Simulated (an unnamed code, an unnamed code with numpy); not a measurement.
# Band extrema and thermoelectric coefficients of AlN (4H polytype, cell built by hand), part 3 of 3

How do electrons and holes move in AlN (4H polytype, cell built by hand)? Find the band edges, their curvature and the transport coefficients against doping.

unnamed code; DFT r2SCAN, scalar-relativistic, plane waves, PAW; PAW set soft_1.

So far, gap on the ground-state mesh (eV): step 2 (a first look on a coarse mesh) 4.65; step 3 (relaxing cell and atoms, k-mesh 9×9×2, smearing width 0.02 eV) 4.79. The relaxed cell has a = 3.097, c = 10.033 Å (conventional setting).

### Step 6. Curvature at the band edges

Central differences along 13 directions give the curvature at each extremum. Two step lengths are used, which the caption names.

The input, input.yaml:

```yaml
crystal:
  lattice:
    - [3.0969205375, 0.0, 0.0]
    - [-1.5484602688, 2.682011859, 0.0]
    - [0.0, 0.0, 10.0330569122]
  atoms:
    - { symbol: Al, position: [0.6666666667, 0.3333333333, -0.0001639948] }
    - { symbol: Al, position: [0.0, 0.0, 0.2487333942] }
    - { symbol: Al, position: [0.3333333333, 0.6666666667, 0.4998360052] }
    - { symbol: Al, position: [0.0, 0.0, 0.7487333942] }
    - { symbol: "N", position: [0.6666666667, 0.3333333333, 0.1882189554] }
    - { symbol: "N", position: [0.0, 0.0, 0.4382116453] }
    - { symbol: "N", position: [0.3333333333, 0.6666666667, 0.6882189554] }
    - { symbol: "N", position: [0.0, 0.0, 0.9382116453] }
kpoints:
  mp_grid: { grid: [9, 9, 2] }
hamiltonian:
  xc: r2scan
  pseudopotentials: { kind: paw, paw: { folder: soft_1 } }
scf:
  occupations: { method: gaussian, width: 0.01 }
  n_extra_bands: 14
output:
  eigenvalues: true
  eigenstates:
    kpoints:
      - [0.0, -0.5, 0.0]
      - [0.003943122, -0.501971561, 0.0]
      - [0.0, -0.496585156, 0.0]
      - [0.0, -0.5, 0.012774485]
      - [0.002788208, -0.498979445, 0.0]
      - [0.002788208, -0.503808763, 0.0]
      - [0.002788208, -0.501394104, 0.009032925]
      - [0.002788208, -0.501394104, -0.009032925]
      [... 151 more points cut here ...]
basis:
  ecutwfc: 600.0
checkpoint:
  read: start.run
  write: ck
  compress: false
  write_wavefunctions: false
  write_every: 100000
```

Launch:

```sh
> dft run input.yaml --threads 4 --pin off --max-ram 10240MiB --backend cpu --events-out ev --progress --plain --runs-dir out
```

Numbers of over 12 decimals in the logs are rounded to 6 here.

What it wrote:

```text
[...]
Crystal: 8 atoms, lattice volume = 83.334 Å³
Basis set: ecut = 600 eV, 2789 PW (Γ), exchange–correlation on 100×100×324 points (64 copies of the dense FFT grid, shifted against one another)
Bands: 30, of which v1, the nominal top of the filled ones, is band 16 counted from 1 (15 counted from 0)
Symmetry: 12 space group operations
[...]
k-points: 24 of 162
[...]
SCF iter   2: F=-3713.851222 eV  HF=-3713.851222 eV  |F-HF|=0.00e0  |Δ(HF+E_count)|=   4.59e-8  Δρ=4.80e-8  dr2=1.40e-12  dr2_τ=2.55e-13  ethr=1.00e-12  ⟨swp⟩=4.9  Hψ=2251  notcnv=0
SCF 1 converged in 2 iterations: F = -3713.851222 eV  dr2 = 1.40e-12
[...]
SCF converged after 2 iterations
Free energy (F): -3713.851222 eV
[...]
Internal energy: -3713.851222 eV  (E = F + TS)
E sigma→0 (E₀):  -3713.851222 eV
Fermi energy:    9.183642 eV
[...]
--- Band table (eV; the first three rows and the last of 24) ---
  k-point 0: bands = [... 12 lower, 6.4294, 6.6914, 6.6914, 6.7890, 11.6420, 13.8656, 14.1413, 14.6605, ... 10 higher]
  k-point 1: bands = [... 12 lower, 6.6036, 6.6036, 6.6036, 6.6036, 12.6027, 12.6027, 14.6196, 14.6196, ... 10 higher]
  k-point 2: bands = [... 12 lower, 6.2462, 6.2945, 6.6683, 6.7268, 12.3493, 14.1713, 14.4640, 15.2730, ... 10 higher]
  k-point 23: bands = [... 12 lower, 5.3583, 5.3583, 5.4868, 5.4868, 13.0978, 13.0978, 15.1735, 15.1735, ... 10 higher]
```

Wall time 35 s (4 threads of Intel Xeon at 2.50GHz (Skylake/Cascade Lake), shared host); peak memory 0.74 GiB.

Numbers from this step:

```
gap                             : 4.662 eV
least direct gap at the extrema : 4.853 eV
```

Principal masses from central differences at 0.008 and 0.03 1/Å; none where several bands meet, where no mass tensor could be fitted or where the gap at the point is too small for a parabola. Band extrema:

```csv
band,point,k1,k2,k3,valleys in the zone,degeneracy,E - E_VBM (eV),direct gap there (eV),m1 (m_e),m2 (m_e),m3 (m_e),DOS mass of one valley (m_e),conductivity mass (m_e),non-parabolicity (1/eV)
conduction,M,0,-0.5,0,3,1,4.662,5.249,0.404,0.43,0.501,0.443,0.442,-
conduction,Γ,0,0,0,1,1,4.853,4.853,0.296,0.301,0.301,0.299,0.299,-
valence,Γ,0,0,0,1,1,0,4.853,0.253,4.87,4.87,1.82,0.687,-
```

Cartesian directions of the cell; blank where a level close by bends the branch within the step. Directional masses, by row:

```csv
band,point,branch from the edge,offset from the edge (eV),m along 100 (m_e),m along 010 (m_e),m along 001 (m_e),m along 110 (m_e),m along 101 (m_e),m along 011 (m_e),m along 111 (m_e)
conduction,M,1,0,0.404,0.501,0.43,0.447,0.417,0.463,0.441
conduction,Γ,1,0,0.301,0.301,0.296,0.301,0.298,0.298,0.299
valence,Γ,1,0,4.44,4.44,0.251,4.44,0.477,0.477,0.708
valence,Γ,2,0.0976,-,-,3.98,-,-,-,-
valence,Γ,3,0.0976,0.31,0.31,3.98,0.31,0.574,0.574,0.447
```

Band alignment, in eV, zero at the valence-band maximum:

```csv
,energy (eV)
conduction M,4.66
conduction Γ,4.85
valence Γ,0.00
valence Γ,-0.10
valence Γ,-0.10
```

The refined gap is 4.662 eV, 128 meV under the value on the ground-state mesh, which misses an extremum.

### Step 7. Transport from the interpolated bands

Boltzmann transport with one relaxation time: doping only moves the chemical potential, and τ drops out of the Seebeck and Hall coefficients.

This step: DFT r2SCAN, scalar-relativistic, plane waves, PAW; PAW set soft_1 (unnamed code with numpy post-processing).

This step gave:

```
hole density-of-states mass at 300 K     : 2.18 m_e, all valleys
electron density-of-states mass at 300 K : 0.89 m_e, all valleys; rough where light
gap used                                 : 4.662 eV
```

Rigid bands, constant relaxation time; rows that the mesh does not resolve are left out; y agrees with x. Transport, by row, the first 40 of 48 rows:

```csv
T (K),"doping (cm^-3, + holes)",mu - E_VBM (eV),S x (uV/K),S z (uV/K),sigma/tau x (1/(Ω m s)),sigma/tau z (1/(Ω m s)),kappa_e/tau x (W/(m K s)),kappa_e/tau z (W/(m K s)),S² sigma/tau x (W/(m K² s)),S² sigma/tau z (W/(m K² s)),"R_H, B along z (cm³/C)",Lorenz number (1e-8 V²/K²),conductivity mass (m_e),minority/majority carriers,mean S with tau ~ 1/DOS (uV/K)
300,-1.00e21,5.008,-34.2,-35.2,5.69e19,5.30e19,4.09e14,3.76e14,6.65e10,6.57e10,-0.00629,2.39,0.507,5.90e-86,-19.5
300,-3.00e20,4.827,-66.9,-65.3,1.76e19,1.58e19,1.23e14,1.13e14,7.90e10,6.74e10,-0.0207,2.34,0.496,2.10e-82,-38.8
300,-1.00e20,4.739,-119.7,-111.4,6.02e18,5.79e18,3.89e13,3.72e13,8.63e10,7.18e10,-0.0617,2.15,0.474,1.90e-80,-79.3
300,-3.00e19,4.683,-200.6,-190.7,1.84e18,1.87e18,1.11e13,1.08e13,7.39e10,6.80e10,-0.205,1.99,0.457,5.70e-79,-150.9
300,-1.00e19,4.647,-287.3,-277.4,6.17e17,6.40e17,3.62e12,3.55e12,5.09e10,4.92e10,-0.615,1.92,0.451,7.00e-78,-233.4
300,-3.00e18,4.613,-388.1,-378.2,1.86e17,1.94e17,1.08e12,1.06e12,2.79e10,2.77e10,-2.05,1.89,0.449,8.70e-77,-332.4
300,-1.00e18,4.584,-481.9,-472,6.19e16,6.48e16,3.58e11,3.51e11,1.44e10,1.44e10,-6.15,1.88,0.448,8.00e-76,-425.6
300,-1.00e17,4.524,-679.9,-670,6.19e15,6.49e15,3.57e10,3.51e10,2.86e9,2.91e9,-61.5,1.88,0.448,8.20e-74,-623.4
300,1.00e17,0.173,863.3,767.8,6.74e14,4.67e15,6.19e9,2.25e10,5.03e8,2.75e9,70.8,1.93,1.41,8.20e-74,709.9
300,1.00e18,0.1134,665.1,569.6,6.75e15,4.66e16,6.19e10,2.25e11,2.98e9,1.51e10,7.08,1.93,1.41,8.10e-76,511.6
300,3.00e18,0.0848,570.8,475.2,2.02e16,1.39e17,1.86e11,6.74e11,6.60e9,3.15e10,2.36,1.94,1.41,9.00e-77,417.2
300,1.00e19,0.0531,468.4,372.7,6.77e16,4.58e17,6.20e11,2.24e12,1.48e10,6.37e10,0.71,1.95,1.42,7.90e-78,314.4
300,3.00e19,0.023,377.5,281.4,2.04e17,1.33e18,1.87e12,6.66e12,2.91e10,1.05e11,0.238,1.99,1.46,8.30e-79,222.4
300,1.00e20,-0.0133,285.9,189,6.94e17,3.96e18,6.24e12,2.15e13,5.68e10,1.41e11,0.073,2.12,1.58,6.10e-80,127.2
300,3.00e20,-0.0535,217.7,123.4,2.18e18,9.27e18,1.81e13,5.75e13,1.03e11,1.41e11,0.026,2.29,1.86,4.30e-81,54.2
300,1.00e21,-0.1102,149.4,83.2,8.19e18,2.02e19,5.53e13,1.33e14,1.83e11,1.40e11,0.00898,2.22,2.31,1.40e-82,29.8
600,-1.00e21,5.001,-67.2,-65.7,5.66e19,5.22e19,7.87e14,6.82e14,2.55e11,2.25e11,-0.00629,2.27,0.511,3.60e-43,-36.9
600,-3.00e20,4.812,-124.2,-123.4,1.75e19,1.59e19,2.28e14,2.11e14,2.70e11,2.42e11,-0.0208,2.18,0.498,4.60e-41,-80.3
600,-1.00e20,4.71,-197.3,-191.7,5.94e18,5.54e18,7.30e13,6.96e13,2.31e11,2.04e11,-0.062,2.06,0.485,9.90e-40,-144.8
600,-3.00e19,4.631,-291.6,-283.9,1.80e18,1.72e18,2.14e13,2.06e13,1.53e11,1.38e11,-0.206,1.99,0.478,1.50e-38,-234.5
600,-1.00e19,4.569,-383.4,-375,6.00e17,5.78e17,7.08e12,6.83e12,8.82e10,8.13e10,-0.618,1.97,0.475,1.50e-37,-324.6
600,-3.00e18,4.505,-486,-477.5,1.80e17,1.74e17,2.12e12,2.04e12,4.26e10,3.97e10,-2.06,1.96,0.474,1.80e-36,-426.7
600,-1.00e18,4.447,-580.4,-571.8,6.01e16,5.81e16,7.06e11,6.81e11,2.02e10,1.90e10,-6.18,1.96,0.474,1.60e-35,-520.9
600,-1.00e17,4.328,-778.7,-770.1,6.01e15,5.82e15,7.06e10,6.81e10,3.64e9,3.45e9,-61.8,1.95,0.474,1.60e-33,-719.1
600,1.00e17,0.4242,1004,899.5,8.16e14,2.40e15,1.11e10,2.40e10,8.23e8,1.94e9,83.1,1.92,2.1,1.60e-33,830.5
600,1.00e18,0.3052,805.6,701.1,8.16e15,2.40e16,1.11e11,2.40e11,5.30e9,1.18e10,8.31,1.92,2.1,1.60e-35,632.1
600,3.00e18,0.2483,711,606.6,2.45e16,7.18e16,3.34e11,7.20e11,1.24e10,2.64e10,2.77,1.92,2.1,1.80e-36,537.6
600,1.00e19,0.1858,607.4,503.3,8.17e16,2.38e17,1.11e12,2.40e12,3.01e10,6.04e10,0.832,1.92,2.1,1.60e-37,434.2
600,3.00e19,0.1284,513.2,409.8,2.46e17,7.07e17,3.33e12,7.14e12,6.47e10,1.19e11,0.277,1.92,2.12,1.80e-38,340.8
600,1.00e20,0.0641,411,310.1,8.24e17,2.27e18,1.11e13,2.33e13,1.39e11,2.18e11,0.0835,1.93,2.16,1.50e-39,241.3
600,3.00e20,0.0017,320,225.8,2.52e18,6.22e18,3.28e13,6.57e13,2.58e11,3.17e11,0.028,1.94,2.25,1.50e-40,158.5
600,1.00e21,-0.0772,224.3,147.9,8.76e18,1.67e19,1.09e14,1.86e14,4.41e11,3.66e11,0.00843,1.96,2.47,1.00e-41,93.4
900,-1.00e21,4.987,-98.9,-90.6,5.60e19,5.04e19,1.16e15,8.98e14,5.49e11,4.14e11,-0.00629,2.19,0.52,1.00e-28,-52.9
900,-3.00e20,4.786,-169.1,-166,1.73e19,1.58e19,3.30e14,2.84e14,4.96e11,4.35e11,-0.0208,2.08,0.503,4.60e-27,-115.9
900,-1.00e20,4.665,-250.6,-245.9,5.85e18,5.39e18,1.07e14,9.58e13,3.67e11,3.26e11,-0.0622,2.02,0.495,6.60e-26,-191.9
900,-3.00e19,4.558,-349,-343.3,1.76e18,1.64e18,3.18e13,2.88e13,2.15e11,1.93e11,-0.207,1.99,0.491,8.70e-25,-287.7
900,-1.00e19,4.469,-442.1,-436.1,5.89e17,5.50e17,1.06e13,9.59e12,1.15e11,1.05e11,-0.621,1.98,0.489,8.30e-24,-380
900,-3.00e18,4.374,-545.3,-539.1,1.77e17,1.65e17,3.16e12,2.88e12,5.25e10,4.80e10,-2.07,1.97,0.489,9.40e-23,-482.8
900,-1.00e18,4.288,-639.8,-633.6,5.89e16,5.51e16,1.05e12,9.59e11,2.41e10,2.21e10,-6.21,1.97,0.489,8.50e-22,-577.2
900,-1.00e17,4.109,-838.1,-831.9,5.89e15,5.51e15,1.05e11,9.59e10,4.14e9,3.82e9,-62.1,1.97,0.489,8.50e-20,-775.6
```

Mean of the diagonal. Seebeck coefficient against p-type doping:

```csv
p-type doping (cm^-3),300 K (μV/K),600 K (μV/K),900 K (μV/K)
1.0e17,832,969,1033
1.0e18,633,771,835
3.0e18,539,676,740
1.0e19,436,573,637
3.0e19,345,479,542
1.0e20,254,377,439
3.0e20,186,289,347
1.0e21,127,199,250
```

The density of states has structure finer than the step of the table below, so its rows give means over 0.25 eV, whole bins alone (the curve runs from -1.5 to 6.14 eV). Peaks (eV: height): -1.020: 9.96, -0.900: 10.0.

Table of density of states by energy, zero at the valence-band maximum; means over each step:

```csv
energy (eV),density of states (states/eV/cell)
-1.25,5.42
-1.00,8.55
-0.75,8.30
-0.50,5.33
-0.25,3.17
0.00,0.384
0.25,0
0.50,0
0.75,0
1.00,0
1.25,0
1.50,0
1.75,0
2.00,0
2.25,0
2.50,0
2.75,0
3.00,0
3.25,0
3.50,0
3.75,0
4.00,0
4.25,0
4.50,1.7e-4
4.75,0.146
5.00,0.395
5.25,0.704
5.50,1.29
5.75,1.49
6.00,1.76
```

Settings: bands on 18×18×6 points, 985 star functions (5 a point), sums on 120×120×33; no shift of the gap.

The thermal density-of-states mass of electrons, 0.89 mₑ, agrees with 0.92 mₑ from the curvature and the valley count.

### Step 8. Outcome

```yaml
gap: 4.662 eV, indirect
valence_band_maximum: Γ
conduction_band_minimum: M
electron_masses_m: 0.404, 0.43, 0.501
electron_valleys: 3
hole_masses_m: 0.253, 4.87, 4.87
seebeck_coefficient_at_300_k_n_type_1e19_cm_minus3_x_y_z: -287, -287, -277 µV/K
seebeck_coefficient_at_300_k_p_type_1e19_cm_minus3_x_y_z: 468, 468, 373 µV/K
```

**Reading.** AlN (4H polytype, cell built by hand) has an indirect gap of 4.66 eV at this level, from Γ to M, with conductivity masses of 0.44 mₑ (from the curvature) for electrons and 0.69 mₑ for holes. A second conduction valley lies only 0.191 eV higher and fills at high doping or temperature. At 1e20 cm⁻³ and 300 K the power factor over τ is about equal for electrons and holes. Between 1e17 and 1e18 cm⁻³ the Seebeck coefficient of holes falls by 198 µV/K, the (k/e) ln 10 = 198 µV/K a decade of a non-degenerate gas. Semilocal functionals usually give gaps that are too small, and light masses that are too light along with them. The PAW files were made for PBE, whichever functional acts on the valence electrons. The cell was built by hand with ideal stacking and relaxed free-standing, without a substrate.

[Launcher and loader lines and one remark on files are left out of these logs.]

[Logs are printed without paths, hosts, clocks, repeated set-up lines and the standing remarks that a program may print on its own settings, such as how far it seeks lower states.]

[Hosts, paths, dates, database ids (printed as entryN), source tags and the programs' standing remarks are cut or masked in the printed files.]
